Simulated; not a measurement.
# Lattice dynamics of (InP)1(ZnSe)3 [001] superlattice, started as zinc blende, part 2 of 3

Aim: the vibrations of (InP)1(ZnSe)3 [001] superlattice, started as zinc blende, their spectra, and whether the structure is stable.

DFT PBE, scalar-relativistic, plane waves, PAW.

So far. Step 4 (Relaxing to small forces for the phonons): The largest force component left is 0.18 meV/Å and the pressure is 0.000 GPa, within the tolerances set. The cell now holds 24.36 Å³/atom. The relaxed cell has a, b, c = 4.097, 4.123, 11.538 Å (conventional setting).

The structure was built from a prototype and need not be the compound's stable phase.

In doubt: the program warns that the response may not be converged on this k-mesh, which bears on the force constants and all frequencies.

## (5) Zone-centre response

The zone centre is the only wavevector solved here; it holds the modes that light can see, as far as symmetry allows. The response to a homogeneous field gives the Born charges and the dielectric tensor, and its change with displacement the Raman tensors.

Contents of input.yaml:

```yaml
crystal:
  lattice:
    - [2.9154206573, 2.9154206573, 0.0]
    - [-2.8973497494, 2.8973497494, 0.0]
    - [0.0, 0.0, 11.5377683427]
  atoms:
    - { symbol: In, position: [0.0, 0.0, 0.0179013688] }
    - { symbol: P, position: [0.5, 0.0, 0.1422009037] }
    - { symbol: Se, position: [0.0, 0.5, 0.3752887906] }
    - { symbol: Se, position: [0.5, 0.0, 0.6200673472] }
    - { symbol: Se, position: [0.0, 0.5, 0.8640950303] }
    - { symbol: Zn, position: [0.5, 0.5, 0.2471744682] }
    - { symbol: Zn, position: [0.0, 0.0, 0.4940834524] }
    - { symbol: Zn, position: [0.5, 0.5, 0.739188639] }
kpoints:
  mp_grid: { grid: [8, 8, 2] }
hamiltonian:
  xc: pbe
scf:
  occupations: { method: fixed }
output:
  eigenvalues: true
phonons:
  method: dfpt
  dielectric: true
  rigid_motions: translations
  raman: true
```

Run with:

```bash
dft run input.yaml --threads 8 --pin off --max-ram 14336MiB --backend cpu --events-out ev --progress --plain --runs-dir out
```

Numbers of over 12 decimals in the logs are rounded to 6 here.

The program printed:

```text
[...]
Crystal: 8 atoms, lattice volume = 194.919 Å³
Basis set: ecut = 420 eV, 3823 PW (Γ), exchange–correlation on 60×60×160 points (8 copies of the dense FFT grid, shifted against one another)
Bands: 62, of which v1, the nominal top of the filled ones, is band 51 counted from 1 (50 counted from 0)
Symmetry: 4 space group operations
k-points: 68 of 128 (irreducible under 1 space group operation, time reversal used)
[...]
SCF iter   1: F=—  HF=-32722.427413 eV  |F-HF|=—  |Δ(HF+E_count)|=         —  Δρ=1.02e-3  dr2=4.32e-3  ethr=1.77e-3  ⟨swp⟩=5.6  Hψ=14627  notcnv=0  defer=592
[...]
SCF iter  12: F=-32722.422811 eV  HF=-32722.422811 eV  |F-HF|=1.46e-11  |Δ(HF+E_count)|=  2.40e-10  Δρ=1.14e-7  dr2=5.16e-11  ethr=1.00e-12  ⟨swp⟩=15.9  Hψ=31139  notcnv=0
SCF 1 converged in 12 iterations: F = -32722.422811 eV  dr2 = 5.16e-11
[...]
DFPT response loops at Γ: preconditioner auto → Resta (q_TF=auto, 2.449 Å⁻¹)  ε∞=8.9 (no band partly filled); β = 1.00, the filter's whole step (`scf.mixing.beta` (0.50) is not read by the response loops at its default; to damp them type it under 1.00, their step now; it binds the ground state too); Broyden in place of MSR1
── the response to a field inside a basis, on 14×14×6 k-points: an SCF that follows is theirs, and a resumed run solves both again ──
Bands: 52, of which v1, the nominal top of the filled ones, is band 51 counted from 1 (50 counted from 0)
k-points: 147
[...]
Eigensolver: Dense (147 Hₖ)
SCF iter   1: F=—  HF=-32722.152090 eV  |F-HF|=—  |Δ(HF+E_count)|=         —  Δρ=5.26e-4  dr2=2.41e-4  ethr=1.00e-1
[...]
SCF iter  11: F=-32722.152161 eV  HF=-32722.152161 eV  |F-HF|=2.18e-11  |Δ(HF+E_count)|=    0.00e0  Δρ=9.95e-8  dr2=2.69e-11  ethr=1.00e-12
SCF 1 converged in 11 iterations: F = -32722.152161 eV  dr2 = 2.69e-11
[...]
WARN: field response: ε∞ stands inside a basis, on 14×14×6 points; the force constants stand on the 8×8×2 k-mesh, whose period is 7.83 times the interband length at k = (0.0000, 0.0000, 0.0000), direct gap 0.753 eV, under 14: take them and everything formed from them as unconverged, and compare with a denser kpoints.mp_grid
SCF converged after 12 iterations
Free energy (F): -32722.422811 eV
[...]
Internal energy: -32722.422811 eV  (E = F + TS)
E sigma→0 (E₀):  -32722.422811 eV
Fermi energy:    6.439233 eV
[...]
--- Band table (eV; the first three rows and the last of 68) ---
  k-point 0: bands = [... 47 lower, 5.2611, 6.2789, 6.3236, 6.4392, 7.1927, 8.9190, 9.2631, 9.7568, ... 7 higher]
  k-point 1: bands = [... 47 lower, 5.6261, 5.6676, 6.0749, 6.2586, 8.4534, 8.6412, 9.1391, 9.3302, ... 7 higher]
  k-point 2: bands = [... 47 lower, 5.2156, 5.5418, 6.0662, 6.2871, 8.0027, 9.0665, 9.6303, 9.8495, ... 7 higher]
  k-point 67: bands = [... 47 lower, 3.9664, 4.0947, 4.5251, 4.5312, 8.9352, 9.1845, 9.9436, 10.0412, ... 7 higher]
--- Phonons (Γ-DFPT): 16 representative perturbations + reference, on 68 of 128 k-points (Σ response iterations 65) ---
  k mesh reduced under 1 symmetry operation, with k and −k counted as one. Each operation leaves every solved perturbation unchanged. A smaller set is not considered because the run solves the response to a homogeneous field
  ASR residual: 1.987e-4 → 0.000e0 eV/Å²; symmetrization residual: 5.571e-5 eV/Å²
  ASR residual per site (eV/Å²): 1.97e-5 5.74e-5 1.33e-4 2.73e-5 6.93e-5 1.99e-4 5.47e-5 2.36e-5
  Γ frequencies (cm⁻¹): 0.00 0.00 0.00 52.26 53.02 58.81 62.31 70.14 71.83 103.39 112.94 158.16 169.58 175.19 178.99 179.55 185.49 200.80 205.92 207.96 218.18 304.54 313.28 336.91
  ε∞ (high-frequency dielectric tensor):
        8.655870     0.130488    -0.000000
        0.130488     8.655870    -0.000000
       -0.000000    -0.000000     8.588773
  ε⁰ (static dielectric tensor: ions relaxed, cell fixed):
       12.415262     0.173439    -0.000000
        0.173439    12.415262    -0.000000
       -0.000000    -0.000000    12.284345
  ε⁰ − ε∞ (ionic part):
        3.759392     0.042951    -0.000000
        0.042951     3.759392    -0.000000
       -0.000000    -0.000000     3.695572
  softest optical mode at Γ: 52.26 cm⁻¹; the repairs (sum rule, projections) moved no ω² at Γ by more than (3.62 cm⁻¹)²
  Born effective charges Z* (e; rows j = field, columns β = displacement):
    site 0:
         2.63232    0.02195   -0.00000
         0.02195    2.63232   -0.00000
         0.00000   -0.00000    2.45946
    site 1:
        -2.17421   -0.06293    0.00000
        -0.06293   -2.17421    0.00000
         0.00000    0.00000   -1.74028
    site 2:
        -2.24717    0.06744   -0.00000
         0.06744   -2.24717    0.00000
         0.00000    0.00000   -2.30192
    site 3:
        -2.21836    0.01398    0.00000
         0.01398   -2.21836    0.00000
         0.00000   -0.00000   -2.32589
    site 4:
        -2.27669    0.02709    0.00000
         0.02709   -2.27669    0.00000
         0.00000   -0.00000   -2.54502
    site 5:
         1.97928   -0.04677    0.00000
        -0.04677    1.97928   -0.00000
        -0.00000   -0.00000    1.84995
    site 6:
         2.16472   -0.03539    0.00000
        -0.03539    2.16472   -0.00000
        -0.00000   -0.00000    2.33567
    site 7:
         2.14012    0.01464    0.00000
         0.01464    2.14012   -0.00000
         0.00000   -0.00000    2.26803
  Z* charge neutrality: 3.879e-2 e pre-enforcement
  solved inside a basis spanned on kpoints, on 14×14×6 k-points transformed towards the longest dipole: ε∞ is read to err by 6.0e-2, Z* by 2.5e-2 e (field_mesh: kpoints solves on kpoints); Z* is corrected for what the basis lacks
  Raman tensors (in the event stream and the table raman_tensors.tsv): an entry may err by 3.0e0 Å², one of the second-order susceptibility by 1.3e1 pm/V (basis, points and sum rule); their sum over the sites missed zero by 1.867e-2 Å² ahead of its enforcement
  optical modes at Γ without the LO–TO term, one row a degenerate level:
      ω (cm⁻¹)  modes    IR ((D/Å)²/amu)  static Raman (Å⁴/amu)  depolarisation
         52.26      1             0.0551                 0.9769           0.750
         53.02      1             0.0050                15.3988           0.750
         58.81      1             0.0006                 0.6388           0.750
         62.31      1             0.0001                 7.5470           0.750
         70.14      1             0.0184                12.3486           0.750
         71.83      1             0.0057                22.0236           0.750
        103.39      1             0.0099                 7.9522           0.027
        112.94      1             0.1226                46.3703           0.015
        158.16      1             3.0846                 1.0707           0.750
        169.58      1             4.0089                 0.8284           0.750
        175.19      1             2.9308                13.7563           0.750
        178.99      1             2.9425                96.3694           0.051
        179.55      1             2.0279                28.9791           0.750
        185.49      1             3.0145                17.2839           0.022
        200.80      1             4.8842                93.2114           0.028
        205.92      1             5.6259                40.9757           0.750
        207.96      1             0.6911                26.5375           0.750
        218.18      1             0.0001                64.9894           0.518
        304.54      1             2.4660              2141.4311           0.063
        313.28      1             4.5490                 0.0373           0.750
        336.91      1             4.9941               491.0138           0.750
  optical modes at Γ + LO–TO along q̂ = [1.0000, 0.0000, 0.0000]:
      ω (cm⁻¹)  modes    IR ((D/Å)²/amu)  static Raman (Å⁴/amu)  depolarisation
         52.48      1             0.0418                 2.4837           0.750
         53.05      1             0.0031                14.1013           0.750
         58.82      1             0.0004                 0.5862           0.750
         62.31      1             0.0001                 7.6502           0.750
         70.20      1             0.0131                11.1703           0.750
         71.85      1             0.0042                20.8497           0.750
        103.39      1             0.0099                 7.9522           0.027
        112.94      1             0.1226                46.3703           0.015
        160.41      1             3.0395                 4.8641           0.750
        171.97      1             0.2431                 9.5602           0.750
        177.65      1             0.3477                 4.3776           0.750
        178.99      1             2.9425                96.3694           0.051
        185.49      1             3.0145                17.2839           0.022
        186.36      1             6.5081                10.2469           0.750
        200.80      1             4.8842                93.2114           0.028
        207.71      1             0.0172                 3.9268           0.750
        218.18      1             0.0001                64.9894           0.518
        219.50      1             6.4990               249.9050           0.750
        304.54      1             2.4660              2141.4311           0.063
[...]
optical modes at Γ + LO–TO along q̂ = [0.0000, 1.0000, 0.0000]:
      ω (cm⁻¹)  modes    IR ((D/Å)²/amu)  static Raman (Å⁴/amu)  depolarisation
[...]
optical modes at Γ + LO–TO along q̂ = [0.0000, 0.0000, 1.0000]:
      ω (cm⁻¹)  modes    IR ((D/Å)²/amu)  static Raman (Å⁴/amu)  depolarisation
[...]
169.58      1             4.0089                 0.8284           0.750
        175.19      1             2.9308                13.7563           0.750
        179.55      1             2.0279                28.9791           0.750
        181.35      1             0.1127                48.7398           0.160
        191.04      1             0.5256                17.2559           0.145
        205.92      1             5.6259                40.9757           0.750
        207.96      1             0.6911                26.5375           0.750
        218.18      1             0.0006                67.6662           0.503
        224.30      1             8.6599               698.5999           0.136
        311.18      1             4.0916              2171.4707           0.166
        313.28      1             4.5490                 0.0373           0.750
        336.91      1             4.9941               491.0138           0.750
```

Elapsed: 23 min, on 8 threads of Intel Xeon Platinum 8488C (Sapphire Rapids), shared host; peak memory 6.3 GiB.

The column dr2 measures how far the density is from self-consistency, as an energy; F and HF (Harris–Foulkes) agree once it is small.

This step gave:

* sum-rule residual before enforcement: 1.99e-4 eV/Å²
* miss of the charge sum rule: 0.03879 e
* estimated error of the dielectric tensor: 0.06014
* estimated error of the Born charges: 0.02477 e
* point group: mm2
* highest optical mode at the zone centre (no LO-TO term): 336.9 cm⁻¹
* lowest optical zone-centre mode: 52.26 cm⁻¹
* mean high-frequency dielectric constant: 8.634
* largest Born charge (third of the trace): 2.575 e
* mean static dielectric constant: 12.37
* top of the zone-centre spectrum with the field: 343.4 cm⁻¹

Without the LO-TO term. Patterns of degenerate modes are one choice out of their space. Modes at Γ, with each element's share of the kinetic energy:

```
mode  frequency (cm⁻¹)  symmetry  In %  P %  Se %  Zn %
   1               0.0  acoustic    20    5    41    34
   2               0.0  acoustic    20    5    41    34
   3               0.0  acoustic    20    5    41    34
   4              52.3        B1    47    0    33    20
   5              53.0        B2    24    6    28    42
   6              58.8        B2     6    1    36    57
   7              62.3        B1     1    6    34    60
   8              70.1        B2    33    5    24    38
   9              71.8        B1     4   14    14    68
  10             103.4        A1    34    3    41    21
  11             112.9        A1     2    4    43    51
  12             158.2        B1    28    0    70     1
  13             169.6        B2     0    0    54    46
  14             175.2        B2     0    0    57    43
  15             179.0        A1     1    0    34    65
  16             179.6        B2     0    0    59    40
  17             185.5        A1    24    0    42    34
  18             200.8        A1     1    3    51    45
  19             205.9        B1     0    0    51    49
  20             208.0        B1     0    0    57    43
  21             218.2        A1     7    0    47    45
  22             304.5        A1    10   84     1     5
  23             313.3        B1     0   75     0    25
  24             336.9        B2    17   83     0     0
```

Displacements in mode 4 (52.3 cm⁻¹), the largest set to 1:
```
In1  1.00 -1.00  0.00
P2   0.04 -0.04  0.00
Se3 -0.54  0.54  0.00
Se4 -0.54  0.54  0.00
Se5  0.65 -0.65  0.00
Zn6 -0.02  0.02  0.00
Zn7 -0.65  0.65  0.00
Zn8 -0.59  0.59  0.00
```

Displacements in mode 19 (205.9 cm⁻¹), the largest set to 1:
```
In1  0.00  0.00  0.00
P2   0.04 -0.04  0.00
Se3 -0.47  0.47  0.00
Se4 -0.98  0.98  0.00
Se5  0.04 -0.04  0.00
Zn6  0.06 -0.06  0.00
Zn7  0.62 -0.62  0.00
Zn8  1.00 -1.00  0.00
```

Optical modes at the zone centre, without and with the macroscopic field of the longitudinal modes; each column is sorted by frequency, so a row need not hold one and the same mode. Modes with and without the field, by row:

```
rank among optical modes  no field (cm⁻¹)  q along (1, 0, 0) (cm⁻¹)  q along (0, 0, 1) (cm⁻¹)
                       1             52.3                      52.5                      52.3
                       2               53                        53                        53
                       3             58.8                      58.8                      58.8
                       4             62.3                      62.3                      62.3
                       5             70.1                      70.2                      70.1
                       6             71.8                      71.8                      71.8
                       7            103.4                     103.4                     103.4
                       8            112.9                     112.9                     113.4
                       9            158.2                     160.4                     158.2
                      10            169.6                       172                     169.6
                      11            175.2                     177.7                     175.2
                      12              179                       179                     179.6
                      13            179.6                     185.5                     181.3
                      14            185.5                     186.4                       191
                      15            200.8                     200.8                     205.9
                      16            205.9                     207.7                       208
                      17              208                     218.2                     218.2
                      18            218.2                     219.5                     224.3
                      19            304.5                     304.5                     311.2
                      20            313.3                     317.5                     313.3
                      21            336.9                     343.4                     336.9
```

Born charge (rows field, columns displacement) (e), principal values of the symmetric part by kind of site:

```
atom  atoms with these values    low  middle   high   mean
 In1                        1   2.46    2.61   2.65   2.57
  P2                        1  -2.24   -2.11  -1.74  -2.03
 Se3                        1  -2.31   -2.30  -2.18  -2.27
 Se4                        1  -2.33   -2.23  -2.20  -2.25
 Se5                        1  -2.54   -2.30  -2.25  -2.37
 Zn6                        1   1.85    1.93   2.03   1.94
 Zn7                        1   2.13    2.20   2.34   2.22
 Zn8                        1   2.13    2.15   2.27   2.18
```

In full for Se5:

```
-2.28  0.03  0.00
 0.03 -2.28  0.00
 0.00  0.00 -2.54
```

High-frequency dielectric tensor:

```
8.66 0.13 0.00
0.13 8.66 0.00
0.00 0.00 8.59
```

Static dielectric tensor (ions relaxed, fixed cell):

```
12.42  0.17  0.00
 0.17 12.42  0.00
 0.00  0.00 12.28
```

Transverse modes. Lines of the infrared spectrum (strongest = 100):

```
position (cm⁻¹)  relative intensity
             52                 1.0
             53                 0.1
             59                 0.0
             62                 0.0
             70                 0.3
             72                 0.1
            103                 0.2
            113                 2.2
            158                  55
            170                  71
            175                  52
            179                  52
            180                  36
            186                  54
            201                  87
            206                 100
            208                  12
            218                 0.0
            304                  44
            313                  81
            337                  89
```

Activity x (w_L - w)^4 (n + 1)/w, 532 nm, 300 K; the tensors are static ones, while 532 nm light lies above the computed direct gap, where resonance would change the heights; modes without the macroscopic field alone. Lines of the Raman spectrum (strongest = 100):

```
position (cm⁻¹)  relative intensity
             52                 1.0
             53                  15
             59                 0.5
             62                 5.4
             70                 7.1
             72                  12
            103                 2.2
            113                  11
            158                 0.1
            170                 0.1
            175                 1.6
            179                  10
            180                 3.1
            186                 1.8
            201                 8.4
            206                 3.5
            208                 2.2
            218                 5.1
            304                 100
            313                 0.0
            337                  20
```

[end of part 2 of 3]

[Logs are printed without paths, hosts, clocks, repeated set-up lines and the standing remarks that a program may print on its own settings, such as how far it seeks lower states.]

[Hosts, paths, dates, database ids (printed as entryN), source tags and the programs' standing remarks are cut or masked in the printed files.]
